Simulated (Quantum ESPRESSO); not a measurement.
# puckered GeSe, 1 layer: a series in strain along the first axis, part 5 of 7

What law, if any, do the results for puckered GeSe, 1 layer follow against strain along the first axis?

Quantum ESPRESSO 7.5; plane-wave DFT, PBE, GBRV ultrasoft pseudopotentials.

So far. Step 3 (Relaxing the ions, -4 %): The relaxation lowers the energy by 5 meV an atom. Step 6 (Bands along a path, -4 %): Along this path the valence top lies near X and the conduction bottom near X.

## Step 7: Relaxing the ions, -3 %

m1.relax.in reads:

```
&control
  prefix = 'm1.relax'
  outdir = './out'
  pseudo_dir = './pseudo'
  nstep = 40
  forc_conv_thr = 0.0003
  calculation = 'relax'
  tstress = .true.
/
&system
  ibrav = 0
  nat = 4
  ntyp = 2
  ecutwfc = 50
  ecutrho = 250
  occupations = 'smearing'
  smearing = 'fd'
  degauss = 0.002
/
&electrons
  conv_thr = 1e-09
  mixing_beta = 0.4
  electron_maxstep = 120
  mixing_mode = 'plain'
/
&ions
/
ATOMIC_SPECIES
  Ge  72.6300  ge_pbe_v1.4.uspp.F.UPF
  Se  78.9710  se_pbe_v1.uspp.F.UPF
CELL_PARAMETERS angstrom
  4.15818534067000 0.00000000000000 0.00000000000000
  0.00000000000000 3.97134364500000 0.00000000000000
  0.00000000000000 0.00000000000000 17.59600000000000
ATOMIC_POSITIONS crystal
  Ge  0.043850895600 0.000000000000 0.431073223400
  Se  0.456149104400 0.500000000000 0.426184192800
  Se  0.956149104400 0.000000000000 0.573815807200
  Ge  0.543850895600 0.500000000000 0.568926776600
K_POINTS automatic
  8 8 1 0 0 0
```

On the command line:

```sh
> OMP_NUM_THREADS=1 mpirun -n 4 pw.x -nk 4 -in m1.relax.in > m1.relax.out
```

The program printed:

```text
[banner, memory and clock lines left out]
Program PWSCF v.7.5 starts
[...]
Message from routine setup:
[...]
number of electrons       =        40.00
     number of Kohn-Sham states=           24
     kinetic-energy cutoff     =      50.0000  Ry
     charge density cutoff     =     250.0000  Ry
[...]
number of k points=    25  Fermi-Dirac smearing, width (Ry)=  0.0020
[...]
Dense  grid:   130821 G-vectors     FFT dimensions: (  40,  40, 180)
[...]
negative rho (up, down):  2.173E-04 0.000E+00
     Starting wfcs are   26 randomized atomic wfcs
[...]
negative rho (up, down):  2.288E-04 0.000E+00
[...]
estimated scf accuracy    <       0.07060875 Ry
[...]
negative rho (up, down):  2.720E-04 0.000E+00
[...]
estimated scf accuracy    <       0.00837390 Ry
[...]
negative rho (up, down):  3.299E-04 0.000E+00
[...]
estimated scf accuracy    <       0.00235601 Ry
[...]
negative rho (up, down):  3.476E-04 0.000E+00
[...]
estimated scf accuracy    <       0.00006690 Ry
[...]
negative rho (up, down):  3.580E-04 0.000E+00
[...]
estimated scf accuracy    <       0.00000983 Ry
[...]
negative rho (up, down):  3.650E-04 0.000E+00
[...]
estimated scf accuracy    <       0.00000072 Ry
[...]
negative rho (up, down):  3.693E-04 0.000E+00
[...]
estimated scf accuracy    <       0.00000013 Ry
[...]
negative rho (up, down):  3.721E-04 0.000E+00
[...]
estimated scf accuracy    <       0.00000001 Ry
[...]
negative rho (up, down):  3.739E-04 0.000E+00
[...]
estimated scf accuracy    <          1.3E-09 Ry
[...]
negative rho (up, down):  3.766E-04 0.000E+00
[...]
the Fermi energy is    -0.1507 ev
!    total energy              =    -514.56339412 Ry
     estimated scf accuracy    <          8.8E-11 Ry
     smearing contrib. (-TS)   =      -0.00000000 Ry
     internal energy E=F+TS    =    -514.56339412 Ry
[...]
one-electron contribution =   -1309.48385781 Ry
     hartree contribution      =     674.61942858 Ry
     xc contribution           =    -175.81790049 Ry
     ewald contribution        =     296.11893560 Ry
     convergence has been achieved in  10 iterations
     negative rho (up, down):  3.766E-04 0.000E+00
[...]
Total force =     0.014926     Total SCF correction =     0.000035
[...]
negative rho (up, down):  3.766E-04 0.000E+00
[...]
negative rho (up, down):  3.764E-04 0.000E+00
[...]
negative rho (up, down):  3.762E-04 0.000E+00
[...]
estimated scf accuracy    <       0.00000729 Ry
[...]
negative rho (up, down):  3.762E-04 0.000E+00
[...]
estimated scf accuracy    <       0.00000088 Ry
[...]
negative rho (up, down):  3.763E-04 0.000E+00
[...]
estimated scf accuracy    <       0.00000019 Ry
[...]
negative rho (up, down):  3.763E-04 0.000E+00
[...]
estimated scf accuracy    <       0.00000001 Ry
[...]
negative rho (up, down):  3.763E-04 0.000E+00
[...]
the Fermi energy is    -0.1652 ev
!    total energy              =    -514.56360053 Ry
     estimated scf accuracy    <          9.8E-10 Ry
     smearing contrib. (-TS)   =      -0.00000000 Ry
     internal energy E=F+TS    =    -514.56360053 Ry
[...]
one-electron contribution =   -1308.84948998 Ry
     hartree contribution      =     674.30319140 Ry
     xc contribution           =    -175.81404100 Ry
     ewald contribution        =     295.79673906 Ry
     convergence has been achieved in   5 iterations
     negative rho (up, down):  3.763E-04 0.000E+00
[...]
Total force =     0.012690     Total SCF correction =     0.000094
[...]
negative rho (up, down):  3.763E-04 0.000E+00
[...]
WARNING: bfgs curvature condition failed, Theta= 0.942
[...]
negative rho (up, down):  3.762E-04 0.000E+00
[...]
negative rho (up, down):  3.760E-04 0.000E+00
[...]
estimated scf accuracy    <       0.00000860 Ry
[...]
negative rho (up, down):  3.760E-04 0.000E+00
[...]
estimated scf accuracy    <       0.00000105 Ry
[...]
negative rho (up, down):  3.762E-04 0.000E+00
[...]
estimated scf accuracy    <       0.00000023 Ry
[...]
negative rho (up, down):  3.762E-04 0.000E+00
[...]
estimated scf accuracy    <       0.00000002 Ry
[...]
negative rho (up, down):  3.762E-04 0.000E+00
[...]
estimated scf accuracy    <          1.2E-09 Ry
[...]
negative rho (up, down):  3.762E-04 0.000E+00
[...]
estimated scf accuracy    <          1.9E-10 Ry
[...]
negative rho (up, down):  3.762E-04 0.000E+00
[...]
estimated scf accuracy    <          2.2E-11 Ry
[...]
negative rho (up, down):  3.762E-04 0.000E+00
[...]
the Fermi energy is    -0.1222 ev
!    total energy              =    -514.56378934 Ry
     estimated scf accuracy    <          2.5E-12 Ry
     smearing contrib. (-TS)   =      -0.00000000 Ry
     internal energy E=F+TS    =    -514.56378934 Ry
[...]
one-electron contribution =   -1308.23340633 Ry
     hartree contribution      =     673.99598488 Ry
     xc contribution           =    -175.81001147 Ry
     ewald contribution        =     295.48364358 Ry
     convergence has been achieved in   8 iterations
     negative rho (up, down):  3.762E-04 0.000E+00
[...]
Total force =     0.010427     Total SCF correction =     0.000005
[...]
negative rho (up, down):  3.762E-04 0.000E+00
[...]
negative rho (up, down):  3.761E-04 0.000E+00
[...]
negative rho (up, down):  3.758E-04 0.000E+00
[...]
estimated scf accuracy    <       0.00001847 Ry
[...]
negative rho (up, down):  3.759E-04 0.000E+00
[...]
estimated scf accuracy    <       0.00000234 Ry
[...]
negative rho (up, down):  3.762E-04 0.000E+00
[...]
estimated scf accuracy    <       0.00000050 Ry
[...]
negative rho (up, down):  3.764E-04 0.000E+00
[...]
estimated scf accuracy    <       0.00000003 Ry
[...]
negative rho (up, down):  3.765E-04 0.000E+00
[...]
estimated scf accuracy    <          3.1E-09 Ry
[...]
negative rho (up, down):  3.765E-04 0.000E+00
[...]
estimated scf accuracy    <          4.7E-10 Ry
[...]
negative rho (up, down):  3.765E-04 0.000E+00
[...]
estimated scf accuracy    <          4.8E-11 Ry
[...]
negative rho (up, down):  3.766E-04 0.000E+00
[...]
the Fermi energy is    -0.1465 ev
!    total energy              =    -514.56400369 Ry
     estimated scf accuracy    <          7.1E-12 Ry
     smearing contrib. (-TS)   =      -0.00000000 Ry
     internal energy E=F+TS    =    -514.56400369 Ry
[...]
one-electron contribution =   -1307.42958748 Ry
     hartree contribution      =     673.59479697 Ry
     xc contribution           =    -175.80424750 Ry
     ewald contribution        =     295.07503432 Ry
     convergence has been achieved in   8 iterations
     negative rho (up, down):  3.766E-04 0.000E+00
[...]
Total force =     0.007262     Total SCF correction =     0.000008
[...]
negative rho (up, down):  3.766E-04 0.000E+00
[...]
negative rho (up, down):  3.766E-04 0.000E+00
[...]
negative rho (up, down):  3.760E-04 0.000E+00
[...]
estimated scf accuracy    <       0.00003939 Ry
[...]
negative rho (up, down):  3.763E-04 0.000E+00
[...]
estimated scf accuracy    <       0.00000525 Ry
[...]
negative rho (up, down):  3.769E-04 0.000E+00
[...]
estimated scf accuracy    <       0.00000109 Ry
[...]
negative rho (up, down):  3.772E-04 0.000E+00
[...]
estimated scf accuracy    <       0.00000007 Ry
[...]
negative rho (up, down):  3.774E-04 0.000E+00
[...]
estimated scf accuracy    <          5.5E-09 Ry
[...]
negative rho (up, down):  3.775E-04 0.000E+00
[...]
estimated scf accuracy    <          8.6E-10 Ry
[...]
negative rho (up, down):  3.776E-04 0.000E+00
[...]
estimated scf accuracy    <          8.5E-11 Ry
[...]
negative rho (up, down):  3.777E-04 0.000E+00
[...]
the Fermi energy is    -0.1246 ev
!    total energy              =    -514.56418654 Ry
     estimated scf accuracy    <          9.9E-12 Ry
     smearing contrib. (-TS)   =      -0.00000000 Ry
     internal energy E=F+TS    =    -514.56418654 Ry
[...]
one-electron contribution =   -1306.47174536 Ry
     hartree contribution      =     673.11594229 Ry
     xc contribution           =    -175.79623975 Ry
     ewald contribution        =     294.58785627 Ry
     convergence has been achieved in   8 iterations
     negative rho (up, down):  3.777E-04 0.000E+00
[...]
Total force =     0.003594     Total SCF correction =     0.000010
[...]
negative rho (up, down):  3.777E-04 0.000E+00
[...]
negative rho (up, down):  3.779E-04 0.000E+00
[...]
negative rho (up, down):  3.777E-04 0.000E+00
[...]
estimated scf accuracy    <       0.00001673 Ry
[...]
negative rho (up, down):  3.779E-04 0.000E+00
[...]
estimated scf accuracy    <       0.00000241 Ry
[...]
negative rho (up, down):  3.782E-04 0.000E+00
[...]
estimated scf accuracy    <       0.00000049 Ry
[...]
negative rho (up, down):  3.783E-04 0.000E+00
[...]
estimated scf accuracy    <       0.00000003 Ry
[...]
negative rho (up, down):  3.784E-04 0.000E+00
[...]
estimated scf accuracy    <          2.9E-09 Ry
[...]
negative rho (up, down):  3.785E-04 0.000E+00
[...]
estimated scf accuracy    <          3.6E-10 Ry
[...]
negative rho (up, down):  3.785E-04 0.000E+00
[...]
estimated scf accuracy    <          4.5E-11 Ry
[...]
negative rho (up, down):  3.786E-04 0.000E+00
[...]
the Fermi energy is    -0.1416 ev
!    total energy              =    -514.56423240 Ry
     estimated scf accuracy    <          3.4E-12 Ry
     smearing contrib. (-TS)   =      -0.00000000 Ry
     internal energy E=F+TS    =    -514.56423240 Ry
[...]
one-electron contribution =   -1306.16569530 Ry
     hartree contribution      =     672.96195470 Ry
     xc contribution           =    -175.79153609 Ry
     ewald contribution        =     294.43104429 Ry
     convergence has been achieved in   8 iterations
     negative rho (up, down):  3.786E-04 0.000E+00
[...]
Total force =     0.002862     Total SCF correction =     0.000007
[...]
negative rho (up, down):  3.786E-04 0.000E+00
[...]
negative rho (up, down):  3.789E-04 0.000E+00
[...]
negative rho (up, down):  3.787E-04 0.000E+00
[...]
estimated scf accuracy    <       0.00000082 Ry
[...]
negative rho (up, down):  3.785E-04 0.000E+00
[...]
estimated scf accuracy    <       0.00000017 Ry
[...]
negative rho (up, down):  3.784E-04 0.000E+00
[...]
estimated scf accuracy    <       0.00000002 Ry
[...]
negative rho (up, down):  3.784E-04 0.000E+00
[...]
estimated scf accuracy    <          2.0E-09 Ry
[...]
negative rho (up, down):  3.784E-04 0.000E+00
[...]
estimated scf accuracy    <          7.0E-11 Ry
[...]
negative rho (up, down):  3.784E-04 0.000E+00
[...]
estimated scf accuracy    <          1.2E-11 Ry
[...]
negative rho (up, down):  3.784E-04 0.000E+00
[...]
the Fermi energy is    -0.1155 ev
!    total energy              =    -514.56424290 Ry
     estimated scf accuracy    <          1.3E-12 Ry
     smearing contrib. (-TS)   =      -0.00000000 Ry
     internal energy E=F+TS    =    -514.56424290 Ry
[...]
one-electron contribution =   -1306.42126541 Ry
     hartree contribution      =     673.08881204 Ry
     xc contribution           =    -175.79093348 Ry
     ewald contribution        =     294.55914395 Ry
     convergence has been achieved in   7 iterations
     negative rho (up, down):  3.784E-04 0.000E+00
[...]
Total force =     0.002731     Total SCF correction =     0.000009
[...]
negative rho (up, down):  3.784E-04 0.000E+00
[...]
negative rho (up, down):  3.790E-04 0.000E+00
[...]
negative rho (up, down):  3.785E-04 0.000E+00
[...]
estimated scf accuracy    <       0.00000043 Ry
[...]
negative rho (up, down):  3.781E-04 0.000E+00
[...]
estimated scf accuracy    <       0.00000012 Ry
[...]
negative rho (up, down):  3.780E-04 0.000E+00
[...]
estimated scf accuracy    <          6.4E-09 Ry
[...]
negative rho (up, down):  3.779E-04 0.000E+00
[...]
estimated scf accuracy    <          9.4E-10 Ry
[...]
negative rho (up, down):  3.779E-04 0.000E+00
[...]
estimated scf accuracy    <          2.6E-11 Ry
[...]
negative rho (up, down):  3.779E-04 0.000E+00
[...]
the Fermi energy is    -0.1193 ev
!    total energy              =    -514.56425497 Ry
     estimated scf accuracy    <          5.7E-12 Ry
     smearing contrib. (-TS)   =      -0.00000000 Ry
     internal energy E=F+TS    =    -514.56425497 Ry
[...]
one-electron contribution =   -1306.89578269 Ry
     hartree contribution      =     673.32478826 Ry
     xc contribution           =    -175.79098884 Ry
     ewald contribution        =     294.79772830 Ry
     convergence has been achieved in   6 iterations
     negative rho (up, down):  3.779E-04 0.000E+00
[...]
Total force =     0.002448     Total SCF correction =     0.000005
[...]
negative rho (up, down):  3.779E-04 0.000E+00
[...]
negative rho (up, down):  3.787E-04 0.000E+00
[...]
negative rho (up, down):  3.779E-04 0.000E+00
[...]
estimated scf accuracy    <       0.00000073 Ry
[...]
negative rho (up, down):  3.773E-04 0.000E+00
[...]
estimated scf accuracy    <       0.00000020 Ry
[...]
negative rho (up, down):  3.770E-04 0.000E+00
[...]
estimated scf accuracy    <       0.00000003 Ry
[...]
negative rho (up, down):  3.769E-04 0.000E+00
[...]
estimated scf accuracy    <          1.4E-09 Ry
[...]
negative rho (up, down):  3.769E-04 0.000E+00
[...]
estimated scf accuracy    <          8.0E-11 Ry
[...]
negative rho (up, down):  3.769E-04 0.000E+00
[...]
the Fermi energy is    -0.1248 ev
!    total energy              =    -514.56427068 Ry
     estimated scf accuracy    <          8.2E-12 Ry
     smearing contrib. (-TS)   =      -0.00000000 Ry
     internal energy E=F+TS    =    -514.56427068 Ry
[...]
one-electron contribution =   -1307.71958627 Ry
     hartree contribution      =     673.73459671 Ry
     xc contribution           =    -175.79161679 Ry
     ewald contribution        =     295.21233567 Ry
     convergence has been achieved in   6 iterations
     negative rho (up, down):  3.769E-04 0.000E+00
[...]
Total force =     0.002017     Total SCF correction =     0.000010
[...]
negative rho (up, down):  3.769E-04 0.000E+00
[...]
```

Wall time 6.7 min (4 MPI ranks of Arm Neoverse V2, shared host); peak memory 0.95 GiB; 27 min of CPU time.

Relaxation path:

```tsv
step	energy less that of the first step (eV)	largest force (eV/Å)
1	0.0000	0.1978
2	-0.0028	0.1692
3	-0.0054	0.1397
4	-0.0083	0.0973
5	-0.0108	0.0521
6	-0.0114	0.0517
7	-0.0115	0.0492
8	-0.0117	0.0427
9	-0.0119	0.0307
10	-0.0121	0.0294
11	-0.0122	0.0318
12	-0.0123	0.0288
13	-0.0124	0.0198
14	-0.0125	0.0083
```

The atoms that moved most (Å):

```tsv
atom	dx	dy	dz	length
Se3	0.032	0.000	0.026	0.041
Se2	0.032	0.000	-0.026	0.041
Ge1	-0.032	0.000	0.017	0.036
Ge4	-0.032	0.000	-0.017	0.036
```

The relaxation lowers the energy by 3 meV an atom.

Numbers from this step:

- free energy: -7001.0041 eV
- Fermi energy: -0.1192 eV

## Step 8: Ground state, -3 %

m1.scf.in reads:

```
&control
  prefix = 'm1.scf'
  outdir = './out'
  pseudo_dir = './pseudo'
  calculation = 'scf'
  tprnfor = .true.
/
&system
  ibrav = 0
  nat = 4
  ntyp = 2
  ecutwfc = 40
  ecutrho = 200
  occupations = 'smearing'
  smearing = 'fd'
  degauss = 0.002
  nbnd = 24
/
&electrons
  conv_thr = 1e-09
  mixing_beta = 0.4
  electron_maxstep = 120
  mixing_mode = 'plain'
/
ATOMIC_SPECIES
  Ge  72.6300  ge_pbe_v1.4.uspp.F.UPF
  Se  78.9710  se_pbe_v1.uspp.F.UPF
CELL_PARAMETERS angstrom
  4.15818534067000 0.00000000000000 0.00000000000000
  0.00000000000000 3.97134364500000 0.00000000000000
  0.00000000000000 0.00000000000000 17.59600000000000
ATOMIC_POSITIONS crystal
  Ge  0.036219517000 0.000000000000 0.432058667000
  Se  0.463780483000 0.500000000000 0.424679611000
  Se  0.963780483000 0.000000000000 0.575320389000
  Ge  0.536219517000 0.500000000000 0.567941333000
K_POINTS automatic
  8 8 1 0 0 0
```

On the command line:

```sh
> OMP_NUM_THREADS=1 mpirun -n 4 pw.x -nk 4 -in m1.scf.in > m1.scf.out
```

The program printed:

```text
[banner, memory and clock lines left out]
Program PWSCF v.7.5 starts
[...]
Message from routine setup:
[...]
number of electrons       =        40.00
     number of Kohn-Sham states=           24
     kinetic-energy cutoff     =      40.0000  Ry
     charge density cutoff     =     200.0000  Ry
[...]
number of k points=    25  Fermi-Dirac smearing, width (Ry)=  0.0020
[...]
Dense  grid:    93627 G-vectors     FFT dimensions: (  36,  36, 150)
[...]
negative rho (up, down):  2.905E-04 0.000E+00
     Starting wfcs are   26 randomized atomic wfcs
[...]
negative rho (up, down):  2.571E-04 0.000E+00
[...]
estimated scf accuracy    <       0.07249669 Ry
[...]
negative rho (up, down):  2.721E-04 0.000E+00
[...]
estimated scf accuracy    <       0.00802534 Ry
[...]
negative rho (up, down):  3.430E-04 0.000E+00
[...]
estimated scf accuracy    <       0.00231541 Ry
[...]
negative rho (up, down):  3.416E-04 0.000E+00
[...]
estimated scf accuracy    <       0.00007014 Ry
[...]
negative rho (up, down):  3.425E-04 0.000E+00
[...]
estimated scf accuracy    <       0.00000975 Ry
[...]
negative rho (up, down):  3.454E-04 0.000E+00
[...]
estimated scf accuracy    <       0.00000057 Ry
[...]
negative rho (up, down):  3.479E-04 0.000E+00
[...]
estimated scf accuracy    <       0.00000011 Ry
[...]
negative rho (up, down):  3.501E-04 0.000E+00
[...]
estimated scf accuracy    <          7.4E-09 Ry
[...]
negative rho (up, down):  3.516E-04 0.000E+00
[...]
estimated scf accuracy    <          1.1E-09 Ry
[...]
negative rho (up, down):  3.541E-04 0.000E+00
[...]
the Fermi energy is    -0.1187 ev
!    total energy              =    -514.56341031 Ry
     estimated scf accuracy    <          1.7E-10 Ry
     smearing contrib. (-TS)   =      -0.00000000 Ry
     internal energy E=F+TS    =    -514.56341031 Ry
[...]
one-electron contribution =   -1310.01339446 Ry
     hartree contribution      =     674.87429472 Ry
     xc contribution           =    -175.79406413 Ry
     ewald contribution        =     296.36975356 Ry
     convergence has been achieved in  10 iterations
     negative rho (up, down):  3.541E-04 0.000E+00
[...]
Total force =     0.000663     Total SCF correction =     0.000061
[...]
```

Elapsed: 24 s, on 4 MPI ranks; peak memory 0.68 GiB.

Read from the output:

- free energy: -7000.9919 eV
- Fermi energy: -0.1187 eV
- valence top, on the run's zero: -0.6733 eV
- conduction bottom, on the run's zero: 0.4576 eV
- gap by band count: 1.131 eV

(Part 5 of 7 ends here.)

[Logs are printed without paths, hosts, clocks, repeated set-up lines and the standing remarks that a program may print on its own settings, such as how far it seeks lower states.]

[Hosts, paths, dates, database ids (printed as entryN), source tags and the programs' standing remarks are cut or masked in the printed files.]

[Maps of the electrostatic potential energy from the unnamed code leave out the sawtooth potential of an applied field or a dipole correction, so their vacuum need not be flat; planar profiles and work functions include it.]
